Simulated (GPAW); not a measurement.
**KTaO3: optical spectrum from first principles**

Wanted: where KTaO3 starts to absorb, how strongly, and its refractive index.

Calculated with GPAW 26.7.0; DFT, PBE, plane-wave PAW (GPAW data sets), scalar-relativistic, RPA, optical limit.

## Step 1: Starting point

Symmetry: Pm-3m, No. 221, cubic system. The conventional cell has a = 3.988 Å, b = 3.988 Å, c = 3.988 Å, α = 90.00°, β = 90.00°, γ = 90.00°. Ta has 6 O at 1.99 Å nearest. Nearest to K lie 12 O at 2.82 Å. Nearest to O lie 2 Ta at 1.99 Å and 4 K at 2.82 Å. Farther neighbours and most contacts between anions are not listed.

## Step 2: Ground state

First the ground state: is it a metal or has it a gap?

This step: DFT, PBE, plane-wave PAW (GPAW data sets), scalar-relativistic, ground state (GPAW 26.7.0).

gs.py reads:

```python
from ase import Atoms
from ase.dft.bandgap import bandgap
from gpaw import GPAW, PW, FermiDirac

atoms = Atoms(['Ta', 'K', 'O', 'O', 'O'],
              cell=[[3.988300000000, 0.000000000000, 0.000000000000],
                    [0.000000000000, 3.988300000000, 0.000000000000],
                    [0.000000000000, 0.000000000000, 3.988300000000]],
              scaled_positions=[[0.000000000000, 0.000000000000, 0.000000000000],
                                [0.500000000000, 0.500000000000, 0.500000000000],
                                [0.000000000000, 0.000000000000, 0.500000000000],
                                [0.000000000000, 0.500000000000, 0.000000000000],
                                [0.500000000000, 0.000000000000, 0.000000000000]],
              pbc=[True, True, True])
atoms.calc = GPAW(mode=PW(500), xc='PBE', kpts={'size': (6, 6, 6), 'gamma': True},
                  occupations=FermiDirac(0.05), maxiter=150, txt='gs.txt')
print('energy (eV)', atoms.get_potential_energy())
print('Fermi level (eV)', atoms.calc.get_fermi_level())
print('valence electrons', atoms.calc.get_number_of_electrons())
print('gap (eV)', bandgap(atoms.calc, output=None)[0])
print('direct gap (eV)', bandgap(atoms.calc, direct=True, output=None)[0])
atoms.calc.write('gs.gpw')
```

Started as:

```console
> OMP_NUM_THREADS=1 python gs.py
```

Numbers of over 12 decimals in the logs are rounded to 6 here.

Log:

```text
__  _  _
 | _ |_)|_||  |
 |__||  | ||/\| - 26.7.0

Versions:
  Python: 3.12.14
  ASE:    3.29.0
  Numpy:  2.5.5
  Scipy:  1.18.1
  Libxc:  7.0.0

Input parameters:
  mode=PW(ecut=500.0),
  kpts=MonkhorstPack(size=(6, 6, 6), gamma=True),
  maxiter=150,
  occupations=Occupations(name='fermi-dirac', width=0.05, fixmagmom=False),
  xc=XC(name='PBE')

Diagonalizing LCAO Hamiltonian
Converting LCAO to pw mode
   .---------.
  /|         |
 * |         |
 | |         |
 | |   K     |
 O .---------.
 |O         /
 Ta---O----*

Atoms  # Å, Bohr magnetons
|   | symbol |        x |        y |        z |    initial magnetic moments |
| 0 |     Ta | 0.000000 | 0.000000 | 0.000000 | ( 0.0000,  0.0000,  0.0000) |
| 1 |      K | 1.994150 | 1.994150 | 1.994150 | ( 0.0000,  0.0000,  0.0000) |
| 2 |      O | 0.000000 | 0.000000 | 1.994150 | ( 0.0000,  0.0000,  0.0000) |
| 3 |      O | 0.000000 | 1.994150 | 0.000000 | ( 0.0000,  0.0000,  0.0000) |
| 4 |      O | 1.994150 | 0.000000 | 0.000000 | ( 0.0000,  0.0000,  0.0000) |

Unit cell  # Å
| periodic |        x |        y |        z |  lengths |    angles |
|      yes | 3.988300 | 0.000000 | 0.000000 | 3.988300 | 90.000000 |
|      yes | 0.000000 | 3.988300 | 0.000000 | 3.988300 | 90.000000 |
|      yes | 0.000000 | 0.000000 | 3.988300 | 3.988300 | 90.000000 |

Number of symmetries: 48
Symmetry operations  # r_c * U_cc + t_c -> r_c
|    | kind |            matrix            |
|  0 |  E   |  1, 0, 0,  0, 1, 0,  0, 0, 1 |
|  1 |  σ   |  1, 0, 0,  0, 1, 0,  0, 0,-1 |
|  2 |  σ   |  1, 0, 0,  0, 0, 1,  0, 1, 0 |
|  3 |  C4  |  1, 0, 0,  0, 0, 1,  0,-1, 0 |
|  4 |  C4  |  1, 0, 0,  0, 0,-1,  0, 1, 0 |
|  5 |  σ   |  1, 0, 0,  0, 0,-1,  0,-1, 0 |
|  6 |  σ   |  1, 0, 0,  0,-1, 0,  0, 0, 1 |
|  7 |  C2  |  1, 0, 0,  0,-1, 0,  0, 0,-1 |
|  8 |  σ   |  0, 1, 0,  1, 0, 0,  0, 0, 1 |
|  9 |  C2  |  0, 1, 0,  1, 0, 0,  0, 0,-1 |
| 10 |  C3  |  0, 1, 0,  0, 0, 1,  1, 0, 0 |
| 11 |  S6  |  0, 1, 0,  0, 0, 1, -1, 0, 0 |
| 12 |  S6  |  0, 1, 0,  0, 0,-1,  1, 0, 0 |
| 13 |  C3  |  0, 1, 0,  0, 0,-1, -1, 0, 0 |
| 14 |  C4  |  0, 1, 0, -1, 0, 0,  0, 0, 1 |
| 15 |  S4  |  0, 1, 0, -1, 0, 0,  0, 0,-1 |
| 16 |  C3  |  0, 0, 1,  1, 0, 0,  0, 1, 0 |
| 17 |  S6  |  0, 0, 1,  1, 0, 0,  0,-1, 0 |
| 18 |  σ   |  0, 0, 1,  0, 1, 0,  1, 0, 0 |
| 19 |  C4  |  0, 0, 1,  0, 1, 0, -1, 0, 0 |
| 20 |  C2  |  0, 0, 1,  0,-1, 0,  1, 0, 0 |
| 21 |  S4  |  0, 0, 1,  0,-1, 0, -1, 0, 0 |
| 22 |  S6  |  0, 0, 1, -1, 0, 0,  0, 1, 0 |
| 23 |  C3  |  0, 0, 1, -1, 0, 0,  0,-1, 0 |
| 24 |  S6  |  0, 0,-1,  1, 0, 0,  0, 1, 0 |
| 25 |  C3  |  0, 0,-1,  1, 0, 0,  0,-1, 0 |
| 26 |  C4  |  0, 0,-1,  0, 1, 0,  1, 0, 0 |
| 27 |  σ   |  0, 0,-1,  0, 1, 0, -1, 0, 0 |
| 28 |  S4  |  0, 0,-1,  0,-1, 0,  1, 0, 0 |
| 29 |  C2  |  0, 0,-1,  0,-1, 0, -1, 0, 0 |
| 30 |  C3  |  0, 0,-1, -1, 0, 0,  0, 1, 0 |
| 31 |  S6  |  0, 0,-1, -1, 0, 0,  0,-1, 0 |
| 32 |  C4  |  0,-1, 0,  1, 0, 0,  0, 0, 1 |
| 33 |  S4  |  0,-1, 0,  1, 0, 0,  0, 0,-1 |
| 34 |  S6  |  0,-1, 0,  0, 0, 1,  1, 0, 0 |
| 35 |  C3  |  0,-1, 0,  0, 0, 1, -1, 0, 0 |
| 36 |  C3  |  0,-1, 0,  0, 0,-1,  1, 0, 0 |
| 37 |  S6  |  0,-1, 0,  0, 0,-1, -1, 0, 0 |
| 38 |  σ   |  0,-1, 0, -1, 0, 0,  0, 0, 1 |
| 39 |  C2  |  0,-1, 0, -1, 0, 0,  0, 0,-1 |
| 40 |  σ   | -1, 0, 0,  0, 1, 0,  0, 0, 1 |
| 41 |  C2  | -1, 0, 0,  0, 1, 0,  0, 0,-1 |
| 42 |  C2  | -1, 0, 0,  0, 0, 1,  0, 1, 0 |
| 43 |  S4  | -1, 0, 0,  0, 0, 1,  0,-1, 0 |
| 44 |  S4  | -1, 0, 0,  0, 0,-1,  0, 1, 0 |
| 45 |  C2  | -1, 0, 0,  0, 0,-1,  0,-1, 0 |
| 46 |  C2  | -1, 0, 0,  0,-1, 0,  0, 0, 1 |
| 47 |  i   | -1, 0, 0,  0,-1, 0,  0, 0,-1 |

BZ-sampling:
  Number of BZ points: 216
  Number of IBZ points: 20

  Monkhorst-Pack size: [6, 6, 6]
  Monkhorst-Pack shift: [0.083333, 0.083333, 0.083333]

K-points  # in reciprocal-cell coordinates
|     |                                coordinates |     weight |
|   0 | (  0.00000000,   0.00000000,   0.00000000) | 0.00462963 |
|   1 | (  0.16666667,   0.00000000,   0.00000000) | 0.02777778 |
|   2 | (  0.16666667,   0.16666667,   0.00000000) | 0.05555556 |
|   3 | (  0.16666667,   0.16666667,   0.16666667) | 0.03703704 |
|   4 | (  0.33333333,   0.00000000,   0.00000000) | 0.02777778 |
|   5 | (  0.33333333,   0.16666667,   0.00000000) | 0.11111111 |
|   6 | (  0.33333333,   0.16666667,   0.16666667) | 0.11111111 |
|   7 | (  0.33333333,   0.33333333,   0.00000000) | 0.05555556 |
|   8 | (  0.33333333,   0.33333333,   0.16666667) | 0.11111111 |
|   9 | (  0.33333333,   0.33333333,   0.33333333) | 0.03703704 |
| ... |                                            |            |
|  19 | (  0.50000000,   0.50000000,   0.50000000) | 0.00462963 |

Plane wave coefficients: 1640
Cutoff: 500.0 eV

Spin-components: 1 (collinear spins)
Bands:           28
Projectors:      26
Spin-degeneracy: 2
Datatype:        complex128

Parallelization:
  kpt:    1
  domain: 1
  band:   1

Density:
  Valence electrons: 40.0
  Components: 1
  Grid points: [21 21 21]
  Charge: 0.0  # |e|

Potential:
  Grid points: [21 21 21]

species:
  Ta:
    name:    Tantalum
    id:
    Z:       73.0
    valence: 13
    core:    60
    charge:  0.0  # [|e|]
    compensation charges:
      type: gauss
      rc: 0.42  # [Å]
      lmax: 2
    cutoffs:
      filter: 2.36  # [Å]
      core: 3.45  # [Å]
    projectors
    | kind |    occ | energy [eV] | rcut [Å] |
    |   5s |  2.000 |     -72.790 |    1.365 |
    |   6s |  2.000 |      -5.429 |    1.365 |
    |   5p |  6.000 |     -39.427 |    1.349 |
    |   6p |  0.000 |      -1.396 |    1.349 |
    |   5d |  3.000 |      -3.603 |    1.307 |
    |    d |        |      23.609 |    1.307 |

    Using partial waves for Ta as LCAO basis

  K:
    name:    Potassium
    id:
    Z:       19.0
    valence: 9
    core:    10
    charge:  0.0  # [|e|]
    compensation charges:
      type: gauss
      rc: 0.35  # [Å]
      lmax: 2
    cutoffs:
      filter: 1.91  # [Å]
      core: 1.27  # [Å]
    projectors
    | kind |    occ | energy [eV] | rcut [Å] |
    |   3s |  2.000 |     -35.338 |    1.122 |
    |   4s |  1.000 |      -2.319 |    1.122 |
    |   3p |  6.000 |     -18.813 |    1.106 |
    |    p |        |       8.398 |    1.106 |
    |    d |        |       0.000 |    0.937 |

    Using partial waves for K as LCAO basis

  O:
    name:    Oxygen
    id:
    Z:       8.0
    valence: 6
    core:    2
    charge:  0.0  # [|e|]
    compensation charges:
      type: gauss
      rc: 0.21  # [Å]
      lmax: 2
    cutoffs:
      filter: 1.17  # [Å]
      core: 0.83  # [Å]
    projectors
    | kind |    occ | energy [eV] | rcut [Å] |
    |   2s |  2.000 |     -23.961 |    0.688 |
    |   2p |  4.000 |      -9.029 |    0.598 |
    |    s |        |       3.251 |    0.688 |
    |    p |        |      18.182 |    0.598 |
    |    d |        |       0.000 |    0.619 |

    Using partial waves for O as LCAO basis

Reference energy: -446677.251523  # eV

eigensolver:
  PPCG
  Converge bands: occupied
  niter=2

density mixing:
  MSR1-Mixer
  Pratt-step length: 0.05
  Maximum mixing coefficient: 0.75
  Old densities: 10
  SVD Regularization: 0.005
  Good broyden scale: 1.0
  Trust region scale: 1.0
  Backstep threshold: 4.0
  History deletion threshold: 6.0
  Fourier metric: weight=20.0, sigma=0.015

occupation numbers:
  Fermi-Dirac:
    width: 0.0500  # eV

poisson solver:
  ecut: 4000.0  # eV

xc functional:
  name: PBE with 2 nearest neighbor stencil

convergence criteria:
- Maximum [total energy] change in last 3 cyles: 0.0005 eV / valence electron
- Maximum integral of absolute [dens]ity change: 0.0001 electrons / valence electron
- Maximum integral of absolute [eigenst]ate change: 4e-08 eV^2 / valence electron
maximum number of iterations: 150

SCF iterations
|iter     |      energy | eigst |  dens |
|iter:   1||  -43.983308 | -0.15 |       |
|iter:   2||  -42.441029 | -1.76 | -0.87 |
|iter:   3||  -38.717361 | -0.51 | -0.93 |
|iter:   4||  -38.677606 | -2.26 | -1.54 |
|iter:   5||  -38.680558 | -2.91 | -1.76 |
|iter:   6||  -38.679556c| -4.11 | -2.63 |
|iter:   7||  -38.679643c| -5.23 | -3.11 |
|iter:   8||  -38.679652c| -6.62 | -3.67 |
|iter:   9||  -38.679652c| -7.80c| -4.39c|

Converged in 9 steps
SCF loop duration: 13.665 s (1.518 s/step)
Energy contributions relative to reference atoms: (reference = -446677.251523)

Energy contributions:
  Kinetic:          29.470172
  Coulomb:         -32.183696
  Zero:             -0.488697
  External:          0.000000
  Xc:              -35.477431
  Entropy:          -0.000000
  Spinorbit:         0.000000
  ----------------------------
  Free energy:     -38.679652
  Extrapolated:    -38.679652

dipole moment: (-36.877696, -36.877696, -36.877696)  # |e|*Ang

Fermi level: 6.458
Eigenvalues  # (at kpt = [0.000, 0.000, 0.000])
| band index |      eig [eV] | occ [0-2] |
|          0 |       -62.009 |     2.000 |
|        ... |               |           |
|         12 |         3.022 |     2.000 |
|         13 |         3.022 |     2.000 |
|         14 |         4.384 |     2.000 |
|         15 |         4.384 |     2.000 |
|         16 |         4.384 |     2.000 |
|         17 |         4.802 |     2.000 |
|         18 |         4.802 |     2.000 |
|         19 |         4.802 |     2.000 |
|         20 |         7.604 |     0.000 |
|         21 |         7.604 |     0.000 |
|         22 |         7.604 |     0.000 |
|         23 |        12.043 |     0.000 |
|         24 |        12.171 |     0.000 |
|         25 |        12.171 |     0.000 |
|         26 |        13.479 |     0.000 |
|         27 |        13.479 |     0.000 |

Gap: 2.180 eV
Transition (v -> c):
  (s=0, k=18, n=19, [0.50, 0.50, 0.33]) -> (s=0, k=0, n=20, [0.00, 0.00, 0.00])
Direct/indirect transitions are different
Direct gap: 2.802 eV
Transition at: (s=0, k=0, n=19, [0.00, 0.00, 0.00])

--- standard output ---
energy (eV) -38.679652
Fermi level (eV) 6.458397
valence electrons 40.0
gap (eV) 2.179888
direct gap (eV) 2.801823
```

Run time: 16 s. Hardware: 1 thread of Arm Neoverse V2, shared host; peak memory 0.16 GiB.

Read-outs, printed or worked out from the files:

| Property | Result |
| --- | --- |
| energy | -38.68 eV |
| Fermi energy | 6.458 eV |
| gap on the k-mesh | 2.180 eV |
| direct gap on the mesh | 2.802 eV |
| electrons | 40 |

There is a gap, 2.18 eV on this mesh (points off the mesh can give less), so no carriers' term is needed.

## Step 3: Bands for the response

The response needs many more empty bands than the density does.

This step: DFT, PBE, plane-wave PAW (GPAW data sets), scalar-relativistic, bands at fixed density (GPAW 26.7.0).

nscf.py reads:

```python
from ase.dft.bandgap import bandgap
from gpaw import GPAW, FermiDirac

calc = GPAW('gs.gpw').fixed_density(kpts={'size': (8, 8, 8), 'gamma': True}, nbands=49, convergence={'bands': 43},
                                    occupations=FermiDirac(0.001), txt='nscf.txt')
print('gap (eV)', bandgap(calc, output=None)[0])
print('direct gap (eV)', bandgap(calc, direct=True, output=None)[0])
print('top band over the Fermi level (eV)', min(calc.get_eigenvalues(kpt=k)[42] for k in range(len(calc.get_ibz_k_points()))) - calc.get_fermi_level())
calc.write('full.gpw', mode='all')
```

Started as:

```console
> OMP_NUM_THREADS=1 python nscf.py
```

Log:

```text
Diagonalizing LCAO Hamiltonian
Converting LCAO to pw mode
convergence criteria:
- Maximum integral of absolute [eigenst]ate change: 4e-08 eV^2 / valence electron
maximum number of iterations: 150

SCF iterations
|iter     |      energy | eigst |  dens |
|iter:   1||             | +3.02 |       |
|iter:   2||             | +1.86 |       |
|iter:   3||             | +0.77 |       |
|iter:   4||             | -0.35 |       |
|iter:   5||             | -1.33 |       |
|iter:   6||             | -2.51 |       |
|iter:   7||             | -3.48 |       |
|iter:   8||             | -4.62 |       |
|iter:   9||             | -5.55 |       |
|iter:  10||             | -6.66 |       |
|iter:  11||             | -7.36 |       |
|iter:  12||             | -7.92c|       |
SCF steps: 12
  __  _  _
 | _ |_)|_||  |
 |__||  | ||/\| - 26.7.0

Versions:
  Python: 3.12.14
  ASE:    3.29.0
  Numpy:  2.5.5
  Scipy:  1.18.1
  Libxc:  7.0.0

Input parameters:
  mode=PW(ecut=500.0),
  convergence={'bands': 43},
  gpts=array([21, 21, 21]),
  kpts=MonkhorstPack(size=(8, 8, 8), gamma=True),
  maxiter=150,
  nbands=49,
  occupations=Occupations(name='fermi-dirac', width=0.001, fixmagmom=False),
  parallel={},
  xc=XC(name='PBE')

--- standard output ---
gap (eV) 2.175612
direct gap (eV) 2.801823
top band over the Fermi level (eV) 22.029373
```

The job ended after 50 s (1 thread; peak memory 0.21 GiB).

Read-outs, printed or worked out from the files:

| Item | Value |
| --- | --- |
| gap on the k-mesh | 2.176 eV |

(Continued in part 2 of 2.)

[Machine, clock and banner lines and Python warnings are left out of the logs.]

[Logs are printed without paths, hosts, clocks, repeated set-up lines and the standing remarks that a program may print on its own settings, such as how far it seeks lower states.]

[Hosts, paths, dates, database ids (printed as entryN), source tags and the programs' standing remarks are cut or masked in the printed files.]
